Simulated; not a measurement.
# λ, α²F and ρ(T) of NbPdAu in the AlB2 type

Aim: how strongly do electrons couple to phonons in NbPdAu in the AlB2 type, and what resistivity does that give?

Main program and level: unnamed code; DFT PBEsol, scalar-relativistic, plane waves, PAW; PAW set soft_1.

The structure was built from a prototype and need not be the compound's stable phase.

### 1. Set-up

It takes space group P-6m2 (No. 187, hexagonal). Conventional cell: a = 3.794 Å, b = 3.794 Å, c = 3.984 Å, α = 90.00°, β = 90.00°, γ = 120.00°. Nearest to Nb lie 6 Au at 2.96 Å and 6 Pd at 2.96 Å. Nearest to Au lie 3 Pd at 2.19 Å and 6 Nb at 2.96 Å. Nearest to Pd lie 3 Au at 2.19 Å and 6 Nb at 2.96 Å. Farther neighbours are not listed.

### 2. Rough relaxation

The start is far from rest, so a relaxation with loose thresholds does the first part.

input.yaml

```yaml
crystal:
  lattice:
    - [3.79408, 0.0, 0.0]
    - [-1.89704, 3.28577, 0.0]
    - [0.0, 0.0, 3.98379]
  atoms:
    - { symbol: Nb, position: [0.0, 0.0, 0.0] }
    - { symbol: Au, position: [0.33333333, 0.66666667, 0.5] }
    - { symbol: Pd, position: [0.66666667, 0.33333333, 0.5] }
kpoints:
  mp_grid: { grid: [6, 6, 6] }
hamiltonian:
  xc: pbesol
  pseudopotentials: { kind: paw, paw: { folder: soft_1 }, xc_functional: pbe }
scf:
  occupations: { method: gaussian, width: 0.1 }
output:
  forces: true
  stress: true
  eigenvalues: true
relax:
  adjacent_minimum: "off"
  f_tol: 0.05
  max_steps: 80
  cell: { stress_tol: 0.5 }
```

Started as:

```bash
$ dft run input.yaml --threads 4 --pin off --max-ram 12288MiB --backend cpu --events-out ev --progress --plain --runs-dir out
```

Numbers of over 12 decimals in the logs are rounded to 6 here.

Output:

```text
The last accepted step is kept in <dir> (removed where the run ends without a failure and the disk answers)
Engine: dft, aarch64-unknown-linux-gnu
Pseudopotentials: kind: paw
Pseudopotential: Nb, paw, valence charge 13, recommended cutoff 420 eV (normal), soft_1/Nb.paw
Pseudopotential: Au, paw, valence charge 19, recommended cutoff 420 eV (normal), soft_1/Au.paw
Pseudopotential: Pd, paw, valence charge 18, recommended cutoff 420 eV (normal), soft_1/Pd.paw
Functional definition: PBEsol
  exchange = pbesol_x
  correlation = pbesol_c
Crystal: 3 atoms, lattice volume = 49.664 Å³
Basis set: ecut = 420 eV, 985 PW (Γ), exchange–correlation on 54×54×54 points (8 copies of the dense FFT grid, shifted against one another)
Bands: 30, of which v1, the nominal top of the filled ones, is band 25 counted from 1 (24 counted from 0)
Symmetry: 12 space group operations
Space group: P-6m2 (ITA 187), of the structure as read, at distance tolerance 3.7e-5 Å
k-points: 28 of 216 (time reversal used)
Non-local potential: Nb, projectors of the file, l = 0: 3, l = 1: 2, l = 2: 2, l = 3: 1
Non-local potential: Au, projectors of the file, l = 0: 3, l = 1: 2, l = 2: 2, l = 3: 1
Non-local potential: Pd, projectors of the file, l = 0: 2, l = 1: 2, l = 2: 2, l = 3: 1
PAW form: soft (Blöchl's): semilocal exchange-correlation on the pseudo side does not see the compensation charge
PAW frozen core: Nb, regenerated for the run's functional, and the local potential with it (the file was generated under x = pbe(κ = 0.804, μ = 0.219515), c = pbe(β = 0.066725))
PAW frozen core: Au, regenerated for the run's functional, and the local potential with it (the file was generated under x = pbe(κ = 0.804, μ = 0.219515), c = pbe(β = 0.066725))
PAW frozen core: Pd, regenerated for the run's functional, and the local potential with it (the file was generated under x = pbe(κ = 0.804, μ = 0.219515), c = pbe(β = 0.066725))
PAW one-centre angular grid: Nb, 590 points (default); XC on 64 Gauss nodes
PAW one-centre angular grid: Au, 590 points (default); XC on 64 Gauss nodes
PAW one-centre angular grid: Pd, 590 points (default); XC on 64 Gauss nodes
Initial density: superposition of atomic densities (chi_scale 0.1, normalization cell, long waves kept (reshape's long-wave potential 0.00 eV rms))
Initial wavefunctions: pseudopotential atomic-orbital guess
Functional: x = pbesol(κ = 0.804, μ = 0.123457), c = pbesol(β = 0.046)
SCF iter   1: F=—  HF=-24416.639310 eV  |F-HF|=—  |Δ(HF+E_count)|=         —  Δρ=3.34e-1  dr2=1.14e2  ethr=3.10e-3  ⟨swp⟩=4.5  Hψ=2824  notcnv=0
preconditioner: auto → Kerker (q_TF=auto, 2.731 Å⁻¹)  [metal: Δε(μ)=0.043 eV  Ē_g=5.789 eV  σ=0.100 eV  W_gap=0.23  n_scr=20 (ndim 8)  ℏωp=26.9 eV  f_vac=0.000  D(μ)=4.62/eV (n_scr^D=58)]
SCF iter   2: F=—  HF=-24408.603138 eV  |F-HF|=—  |Δ(HF+E_count)|=    8.04e0  Δρ=1.36e-1  dr2=2.04e1  ethr=3.10e-3  ⟨swp⟩=2.9  Hψ=1898  notcnv=0  defer=5
SCF iter   3: F=—  HF=-24406.284545 eV  |F-HF|=—  |Δ(HF+E_count)|=    2.32e0  Δρ=4.43e-2  dr2=2.64e0  ethr=3.10e-3  ⟨swp⟩=2.8  Hψ=1513  notcnv=0  defer=3
SCF iter   4: F=—  HF=-24405.978892 eV  |F-HF|=—  |Δ(HF+E_count)|=   3.06e-1  Δρ=1.69e-2  dr2=1.24e-1  ethr=3.10e-3  ⟨swp⟩=2.1  Hψ=1112  notcnv=0  defer=2
SCF iter   5: F=—  HF=-24405.949943 eV  |F-HF|=—  |Δ(HF+E_count)|=   2.89e-2  Δρ=9.33e-3  dr2=7.30e-2  ethr=2.48e-4  ⟨swp⟩=2.1  Hψ=1363  notcnv=0  defer=3
SCF iter   6: F=—  HF=-24405.943489 eV  |F-HF|=—  |Δ(HF+E_count)|=   6.45e-3  Δρ=1.96e-3  dr2=1.13e-3  ethr=1.46e-4  ⟨swp⟩=1.0  Hψ=838  notcnv=0  defer=3
SCF iter   7: F=—  HF=-24405.943315 eV  |F-HF|=—  |Δ(HF+E_count)|=   1.74e-4  Δρ=1.07e-3  dr2=9.90e-4  ethr=2.26e-6  ⟨swp⟩=2.1  Hψ=1291  notcnv=0  defer=3
SCF iter   8: F=—  HF=-24405.943235 eV  |F-HF|=—  |Δ(HF+E_count)|=   7.96e-5  Δρ=1.58e-4  dr2=1.97e-5  ethr=1.98e-6  ⟨swp⟩=1.0  Hψ=837  notcnv=0  defer=3
SCF iter   9: F=—  HF=-24405.943240 eV  |F-HF|=—  |Δ(HF+E_count)|=   5.04e-6  Δρ=3.03e-5  dr2=4.98e-7  ethr=3.94e-8  ⟨swp⟩=1.3  Hψ=857  notcnv=0  defer=3
SCF iter  10: F=-24405.943240 eV  HF=-24405.943240 eV  |F-HF|=1.79e-8  |Δ(HF+E_count)|=   5.31e-9  Δρ=7.29e-6  dr2=3.64e-8  ethr=2.00e-10  ⟨swp⟩=5.5  Hψ=3143  notcnv=0
SCF 1 converged in 10 iterations: F = -24405.943240 eV  dr2 = 3.64e-8
  greatest PAW one-centre occupation: 1.000 electrons in one spin orbital (limit 2), on the Au atom at site 1 (counted from 0), in its partial waves of l = 0
relax step   1: F+E_penalty+E_count = -24405.94324024 eV  Δ(F+E_penalty+E_count) = +0.000e0 eV  max|allowed force component| = 2.714e-16 eV/Å  Δτ_max = 0.0000 Å  P = +50.297 GPa  Ω = 49.664 Å³  (10 SCF iters, dr2 threshold 1.00e-7 eV, accepted)
Crystal: 3 atoms, lattice volume = 54.080 Å³
Basis set: ecut = 420 eV, 1057 PW (Γ), exchange–correlation on 54×54×54 points (8 copies of the dense FFT grid, shifted against one another)
Initial density: handed on by an earlier stage of this run
Initial wavefunctions: those handed on with the density
SCF iter   1: F=—  HF=-24408.027535 eV  |F-HF|=—  |Δ(HF+E_count)|=         —  Δρ=3.62e-2  dr2=1.69e0  ethr=3.10e-3  ⟨swp⟩=5.2  Hψ=3391  notcnv=0
preconditioner: auto → Kerker (q_TF=auto, 2.693 Å⁻¹)  [metal: Δε(μ)=0.066 eV  Ē_g=6.327 eV  σ=0.100 eV  W_gap=0.35  n_scr=20 (ndim 8)  ℏωp=25.7 eV  f_vac=0.000  D(μ)=4.84/eV (n_scr^D=70)]
SCF iter   2: F=—  HF=-24407.845020 eV  |F-HF|=—  |Δ(HF+E_count)|=   1.83e-1  Δρ=1.71e-2  dr2=4.22e-1  ethr=3.10e-3  ⟨swp⟩=1.2  Hψ=1074  notcnv=0
SCF iter   3: F=—  HF=-24407.786568 eV  |F-HF|=—  |Δ(HF+E_count)|=   5.85e-2  Δρ=5.93e-3  dr2=1.58e-2  ethr=8.44e-4  ⟨swp⟩=2.0  Hψ=1008  notcnv=0  defer=6
SCF iter   4: F=—  HF=-24407.786210 eV  |F-HF|=—  |Δ(HF+E_count)|=   3.58e-4  Δρ=4.04e-3  dr2=1.79e-2  ethr=3.16e-5  ⟨swp⟩=2.1  Hψ=1648  notcnv=0  defer=5
SCF iter   5: F=—  HF=-24407.784337 eV  |F-HF|=—  |Δ(HF+E_count)|=   1.87e-3  Δρ=9.47e-4  dr2=6.20e-4  ethr=3.16e-5  ⟨swp⟩=1.2  Hψ=841  notcnv=0  defer=5
SCF iter   6: F=—  HF=-24407.784273 eV  |F-HF|=—  |Δ(HF+E_count)|=   6.39e-5  Δρ=1.94e-4  dr2=2.73e-5  ethr=1.24e-6  ⟨swp⟩=1.1  Hψ=873  notcnv=0  defer=3
SCF iter   7: F=—  HF=-24407.784253 eV  |F-HF|=—  |Δ(HF+E_count)|=   2.00e-5  Δρ=4.16e-5  dr2=1.49e-6  ethr=5.45e-8  ⟨swp⟩=2.1  Hψ=1031  notcnv=0  defer=3
SCF iter   8: F=-24407.784253 eV  HF=-24407.784253 eV  |F-HF|=1.23e-8  |Δ(HF+E_count)|=   1.05e-7  Δρ=9.28e-6  dr2=4.16e-8  ethr=6.00e-10  ⟨swp⟩=5.5  Hψ=3135  notcnv=0
SCF 2 converged in 8 iterations: F = -24407.784253 eV  dr2 = 4.16e-8
[...]
relax step   6: F+E_penalty+E_count = -24410.84983414 eV  Δ(F+E_penalty+E_count) = -5.700e-1 eV  max|allowed force component| = 5.320e-17 eV/Å  Δτ_max = 0.0000 Å  P = -0.750 GPa  Ω = 51.128 Å³  energy of the carried Pulay correction = -9.439e-4 eV  (7 SCF iters, dr2 threshold 3.00e-7 eV, accepted)
relax step   7: F+E_penalty+E_count = -24411.36714805 eV  Δ(F+E_penalty+E_count) = -5.173e-1 eV  max|allowed force component| = 3.392e-17 eV/Å  Δτ_max = 0.0000 Å  P = +0.843 GPa  Ω = 49.151 Å³  energy of the carried Pulay correction = -3.946e-4 eV  (6 SCF iters, dr2 threshold 3.00e-7 eV, accepted)
relax step   8: F+E_penalty+E_count = -24411.70412298 eV  Δ(F+E_penalty+E_count) = -3.370e-1 eV  max|allowed force component| = 1.218e-16 eV/Å  Δτ_max = 0.0000 Å  P = +3.936 GPa  Ω = 47.355 Å³  energy of the carried Pulay correction = +1.189e-4 eV  (6 SCF iters, dr2 threshold 3.00e-7 eV, accepted)
relax step   9: F+E_penalty+E_count = -24411.72291690 eV  Δ(F+E_penalty+E_count) = -1.879e-2 eV  max|allowed force component| = 3.392e-17 eV/Å  Δτ_max = 0.0000 Å  P = -6.642 GPa  Ω = 49.052 Å³  energy of the carried Pulay correction = -5.153e-4 eV  (6 SCF iters, dr2 threshold 3.00e-7 eV, accepted)
relax step  10: F+E_penalty+E_count = -24411.75354413 eV  Δ(F+E_penalty+E_count) = -3.063e-2 eV  max|allowed force component| = 1.234e-17 eV/Å  Δτ_max = 0.0000 Å  P = +1.819 GPa  Ω = 47.357 Å³  energy of the carried Pulay correction = +6.677e-5 eV  (6 SCF iters, dr2 threshold 3.00e-7 eV, accepted)
relax step  11: F+E_penalty+E_count = -24411.75800456 eV  Δ(F+E_penalty+E_count) = -4.460e-3 eV  max|allowed force component| = 1.542e-17 eV/Å  Δτ_max = 0.0000 Å  P = -0.034 GPa  Ω = 47.766 Å³  energy of the carried Pulay correction = -6.492e-5 eV  (6 SCF iters, dr2 threshold 3.00e-7 eV, accepted)
relax step  12: F+E_penalty+E_count = -24411.82783899 eV  Δ(F+E_penalty+E_count) = -6.983e-2 eV  max|allowed force component| = 3.701e-17 eV/Å  Δτ_max = 0.0000 Å  P = +2.490 GPa  Ω = 47.766 Å³  stress off target by 3.70e0 GPa  SCF on the basis re-selected at this cell (its energy is not comparable with the rows above)  (6 SCF iters)
relax step  13: F+E_penalty+E_count = -24411.83516249 eV  Δ(F+E_penalty+E_count) = -7.323e-3 eV  max|allowed force component| = 4.626e-17 eV/Å  Δτ_max = 0.0000 Å  P = +0.478 GPa  Ω = 48.189 Å³  energy of the carried Pulay correction = -1.067e-4 eV  (6 SCF iters, dr2 threshold 3.00e-7 eV, accepted)
relax step  14: F+E_penalty+E_count = -24411.83538924 eV  Δ(F+E_penalty+E_count) = -2.267e-4 eV  max|allowed force component| = 6.014e-17 eV/Å  Δτ_max = 0.0000 Å  P = +0.023 GPa  Ω = 48.290 Å³  energy of the carried Pulay correction = -1.319e-4 eV  (6 SCF iters, dr2 threshold 3.00e-7 eV, accepted)
iter 1 solved again at ethr=1.37e-8 eV; its pass at ethr=3.10e-3 eV (dr2=6.85e-6 eV) is discarded
SCF iter   1: F=—  HF=-24411.835523 eV  |F-HF|=—  |Δ(HF+E_count)|=         —  Δρ=5.45e-5  dr2=6.76e-8  ethr=1.37e-8  ⟨swp⟩=3.5  Hψ=5277  notcnv=0
preconditioner: auto → none  [metal: Δε(μ)=0.066 eV  Ē_g=6.555 eV  σ=0.100 eV  W_gap=0.36  n_scr=8 (ndim 8)  ℏωp=27.2 eV  f_vac=0.000  D(μ)=2.05/eV (n_scr^D=14)]
SCF iter   2: F=—  HF=-24411.835510 eV  |F-HF|=—  |Δ(HF+E_count)|=   1.31e-5  Δρ=2.69e-5  dr2=1.46e-8  ethr=1.35e-10  ⟨swp⟩=2.3  Hψ=1430  notcnv=0
iter 3 did not close the SCF: its close was put off for the readings that it lacked (scf_convergence_deferred on its scf_iter line)
SCF iter   3: F=-24411.835510 eV  HF=-24411.835510 eV  |F-HF|=1.15e-9  |Δ(HF+E_count)|=   1.01e-7  Δρ=4.04e-6  dr2=1.33e-9  ethr=2.92e-11  ⟨swp⟩=2.5  Hψ=1304  notcnv=0
iter 4 did not close the SCF: its close was put off for the readings that it lacked (scf_convergence_deferred on its scf_iter line)
SCF iter   4: F=-24411.835510 eV  HF=-24411.835510 eV  |F-HF|=4.73e-11  |Δ(HF+E_count)|=   1.76e-9  Δρ=6.08e-7  dr2=1.96e-11  ethr=2.67e-12  ⟨swp⟩=2.6  Hψ=1634  notcnv=0
iter 5 did not close the SCF: its close was put off for the readings that it lacked (scf_convergence_deferred on its scf_iter line)
SCF iter   5: F=-24411.835510 eV  HF=-24411.835510 eV  |F-HF|=0.00e0  |Δ(HF+E_count)|=  5.09e-11  Δρ=6.09e-8  dr2=1.00e-12  ethr=1.00e-12  ⟨swp⟩=1.0  Hψ=840  notcnv=0
iter 6 did not close the SCF: its close was put off for the readings that it lacked (scf_convergence_deferred on its scf_iter line)
SCF iter   6: F=-24411.835510 eV  HF=-24411.835510 eV  |F-HF|=3.64e-12  |Δ(HF+E_count)|=  7.28e-12  Δρ=9.07e-9  dr2=2.28e-14  ethr=1.00e-12  ⟨swp⟩=1.0  Hψ=840  notcnv=0
SCF iter   7: F=-24411.835510 eV  HF=-24411.835510 eV  |F-HF|=3.64e-12  |Δ(HF+E_count)|=    0.00e0  Δρ=2.14e-9  dr2=4.27e-16  ethr=1.00e-12  ⟨swp⟩=1.0  Hψ=1792  notcnv=0
SCF 15 converged in 7 iterations: F = -24411.835510 eV  dr2 = 4.27e-16
relax step  15: F+E_penalty+E_count = -24411.83551046 eV  Δ(F+E_penalty+E_count) = -1.212e-4 eV  max|allowed force component| = 8.172e-17 eV/Å  Δτ_max = 0.0000 Å  P = +0.020 GPa  Ω = 48.290 Å³  stress off target by 2.39e-2 GPa  SCF on the basis re-selected at this cell (its energy is not comparable with the rows above)  (7 SCF iters)
basis re-selected at this cell: Δ(F+E_penalty+E_count) = -1.212e-4 eV, ΔP = -0.003 GPa vs the last step (what re-selecting the basis moved, of the pressure what is left beyond the Pulay correction that the steps carried, after the strain that the cell walked since its last selection, with what the two solves' SCF thresholds leave and, on support functions, any second-order correction that the steps lacked; it is no m [...]
SCF converged after 7 iterations
Free energy (F): -24411.835510 eV
Harris-Foulkes:  -24411.835510 eV  (|F-HF|=3.64e-12)
Internal energy: -24411.825264 eV  (E = F + TS)
E sigma→0 (E₀):  -24411.830387 eV
Entropy (-TS):   -0.010247 eV (-3.416 meV/atom)
Fermi energy:    20.103401 eV
--- Per-component energies (eV) ---
  E_band       = -408.576906
  E_kinetic    = 1397.714807
  E_local      = -4360.495872  (includes V_loc(G=0)·N_el)
  E_nonlocal   = 566.384740
  E_hartree    = 1782.823166
  E_xc         = -518.361647
  E_vxc        = -638.511835  (∫ρ·V_xc dr)
  E_paw        = -16359.105201  (= ΣΔE_a)
  E_vpaw       = -939.316921  (= ΣTr[D̂ρ^β])
  E_aug_tail   = 0.001842  (compensation charges beyond the density's cutoff)
  E_ewald      = -6921.587860
  E_core_change = 0.800762  (= ΣΔE_core)
  E_smearing   = -0.010247  (= −TS)
  E_closure    = -0.000000  (closes the sum)
  Σ components = -24411.835510   (vs F -24411.835510, Δ=0.00e0)
--- Forces (eV/Å), atoms counted from 1 ---
  atom   1  Nb    -0.00000000    -0.00000000     0.00000000
  atom   2  Au    -0.00000000    -0.00000000     0.00000000
  atom   3  Pd     0.00000000     0.00000000     0.00000000
  max |Σ_I F_I| component: 2.31e-17 eV/Å
--- Stress (GPa, compression-positive) ---
        0.023916      -0.000000      -0.000000
       -0.000000       0.023916       0.000000
       -0.000000       0.000000       0.012308
  P = ⅓ Tr σ = 0.0200 GPa (0.200 kbar)
--- Band table (eV; the first three rows and the last of 28) ---
  k-point 0: bands = [... 21 lower, 18.3583, 18.5780, 18.5780, 18.8233, 18.8233, 23.6715, 23.6715, 25.3752, ... 1 higher]
  k-point 1: bands = [... 21 lower, 17.9634, 17.9634, 19.5702, 20.0731, 20.0731, 22.6463, 22.6463, 25.5358, ... 1 higher]
  k-point 2: bands = [... 21 lower, 17.1957, 18.4396, 21.5654, 21.5654, 21.7644, 21.7644, 22.0926, 26.0112, ... 1 higher]
  k-point 27: bands = [... 21 lower, 19.0113, 19.8649, 19.9200, 20.2309, 20.6489, 22.7078, 23.8753, 24.8286, ... 1 higher]
--- Relaxed structure (13 steps of the walk, 13 accepted, 2 SCFs on fresh bases) ---
  F+E_penalty+E_count = -24411.83551046 eV   max|allowed force component| = 8.172e-17 eV/Å   (the final SCF, on the basis selected at the relaxed cell)
  cell:  # Å, volume = 48.2903 Å³
    - [4.539179, 0, 0.0]
    - [-2.269589, 3.931044, 0.0]
    - [0.0, 0.0, 2.706291]
  atoms:
    - { symbol: Nb, position: [0, 0, 0.0] }
    - { symbol: Au, position: [0.333333, 0.666667, 0.5] }
    - { symbol: Pd, position: [0.666667, 0.333333, 0.5] }
```

Elapsed: 20 s, on 4 threads of Arm Neoverse V1, shared host; peak memory 0.41 GiB.

Step by step:

| step | energy less that of the first step (eV) | largest force component (eV/Å) | pressure (GPa) | volume (Å³) |
| --- | --- | --- | --- | --- |
| 1 | 0.0000 | 0.0000 | 50.30 | 49.66 |
| 2 | -1.8410 | 0.0000 | 18.32 | 54.08 |
| 3 | -2.9364 | 0.0000 | 6.54 | 54.83 |
| 4 | -3.7035 | 0.0000 | 1.22 | 54.22 |
| 5 | -4.3366 | 0.0000 | -0.59 | 52.85 |
| 6 | -4.9066 | 0.0000 | -0.75 | 51.13 |
| 7 | -5.4239 | 0.0000 | 0.84 | 49.15 |
| 8 | -5.7609 | 0.0000 | 3.94 | 47.35 |
| 9 | -5.7797 | 0.0000 | -6.64 | 49.05 |
| 10 | -5.8103 | 0.0000 | 1.82 | 47.36 |
| 11 | -5.8148 | 0.0000 | -0.03 | 47.77 |
| 12* | -5.8846 | 0.0000 | 2.49 | 47.77 |
| 13 | -5.8919 | 0.0000 | 0.48 | 48.19 |
| 14 | -5.8921 | 0.0000 | 0.02 | 48.29 |
| 15* | -5.8923 | 0.0000 | 0.02 | 48.29 |

Relaxation steps marked * repeat the geometry before them on a plane-wave basis chosen anew for their cell, so energy and pressure can jump there.

The run keeps the 12 symmetry operations that it works with, so distortions that break them were not tested.

```csv
cell as run,before,after,change
a (Å),3.794,4.539,+19.6 %
b (Å),3.794,4.539,+19.6 %
c (Å),3.984,2.706,-32.1 %
volume (Å³/atom),16.55,16.10,-2.8 %
```

The relaxed structure:

```xyz
3
Lattice="4.5392 0.0000 0.0000 -2.2696 3.9310 0.0000 0.0000 0.0000 2.7063" Properties=species:S:1:pos:R:3 pbc="T T T"
Nb    0.0000    0.0000    0.0000
Au    0.0000    2.6207    1.3531
Pd    2.2696    1.3103    1.3531
```

This step gave:

```yaml
pressure: 0.02005 GPa
volume_per_atom: 16.10 Å³/atom
metallic_on_mesh: yes
gap_on_the_k_mesh: 0 eV
```

The largest force is now zero by symmetry and the largest stress component 0.024 GPa.

### 3. Relaxation

Lattice constant and positions set the bands and the force constants, so the cell is relaxed first.

input.yaml, the sections that differ from step 2:

```yaml
crystal:
  lattice:
    - [4.539178632, 0.0, 0.0]
    - [-2.269589316, 3.9310440077, 0.0]
    - [0.0, 0.0, 2.7062911732]
  atoms:
    - { symbol: Nb, position: [0.0, 0.0, 0.0] }
    - { symbol: Au, position: [0.3333333333, 0.6666666667, 0.5] }
    - { symbol: Pd, position: [0.6666666667, 0.3333333333, 0.5] }
kpoints:
  mp_grid: { grid: [9, 9, 12] }
relax:
  adjacent_minimum: "off"
  f_tol: 0.005
  max_steps: 80
  cell: { stress_tol: 0.05 }
# hamiltonian, scf, output: as in step 2
```

Output:

```text
[the first part of the log is left out]
  E_paw        = -16359.075598  (= ΣΔE_a)
  E_vpaw       = -939.278286  (= ΣTr[D̂ρ^β])
  E_aug_tail   = 0.001845  (compensation charges beyond the density's cutoff)
  E_ewald      = -6923.498665
  E_core_change = 0.800762  (= ΣΔE_core)
  E_smearing   = -0.006927  (= −TS)
  E_closure    = -0.000000  (closes the sum)
  Σ components = -24411.868190   (vs F -24411.868190, Δ=0.00e0)
[...]
--- Stress (GPa, compression-positive) ---
        0.000898       0.000000       0.000000
        0.000000       0.000898       0.000000
        0.000000       0.000000      -0.001705
  P = ⅓ Tr σ = 0.0000 GPa (0.000 kbar)
--- Band table (eV; the first three rows and the last of 84) ---
[...]
--- Relaxed structure (5 steps of the walk, 5 accepted, 1 SCFs on fresh bases) ---
[...]
cell:  # Å, volume = 48.2467 Å³
    - [4.526092, 0, 0]
    - [-2.263046, 3.919711, 1.4556207893271188e-19]
    - [0, 1.0021087746671099e-19, 2.719509]
  atoms:
    - { symbol: Nb, position: [0, 0, 0] }
    - { symbol: Au, position: [0.333333, 0.666667, 0.5] }
    - { symbol: Pd, position: [0.666667, 0.333333, 0.5] }
```

It took 23 s on 4 threads; peak memory 0.49 GiB; 87 s of CPU time.

Step by step:

```
step  energy less that of the first step (eV)  largest force component (eV/Å)  pressure (GPa)  volume (Å³)
   1                                   0.0000                          0.0000           -0.25        48.29
   2                                  -0.0005                          0.0000            0.69        48.11
   3                                  -0.0021                          0.0000           -0.16        48.28
   4                                  -0.0022                          0.0000            0.07        48.23
   5                                  -0.0022                          0.0000            0.00        48.25
   6                                  -0.0021                          0.0000            0.00        48.25
```

The log counts 1 steps on a newly chosen plane-wave basis, not all of them marked here; energy and pressure can jump at such steps.

| conventional cell, symmetrised | before | after | change |
| --- | --- | --- | --- |
| a (Å) | 4.539 | 4.526 | -0.3 % |
| b (Å) | 4.539 | 4.526 | -0.3 % |
| c (Å) | 2.706 | 2.720 | +0.5 % |
| volume (Å³/atom) | 16.10 | 16.08 | -0.1 % |

Final coordinates:

```
Nb Au Pd
1.0
     4.52609    0.00000    0.00000
    -2.26305    3.91971    0.00000
     0.00000    0.00000    2.71951
Nb Au Pd
1 1 1
Direct
  0.00000 0.00000 0.00000
  0.33333 0.66667 0.50000
  0.66667 0.33333 0.50000
```

This step gave:

```
pressure        : 3.05e-5 GPa
volume per atom : 16.08 Å³/atom
```

The largest force is now zero by symmetry and the largest stress component 0.0017 GPa.

[end of part 1 of 4]

[Logs are printed without paths, hosts, clocks, repeated set-up lines and the standing remarks that a program may print on its own settings, such as how far it seeks lower states.]

[Hosts, paths, dates, database ids (printed as entryN), source tags and the programs' standing remarks are cut or masked in the printed files.]
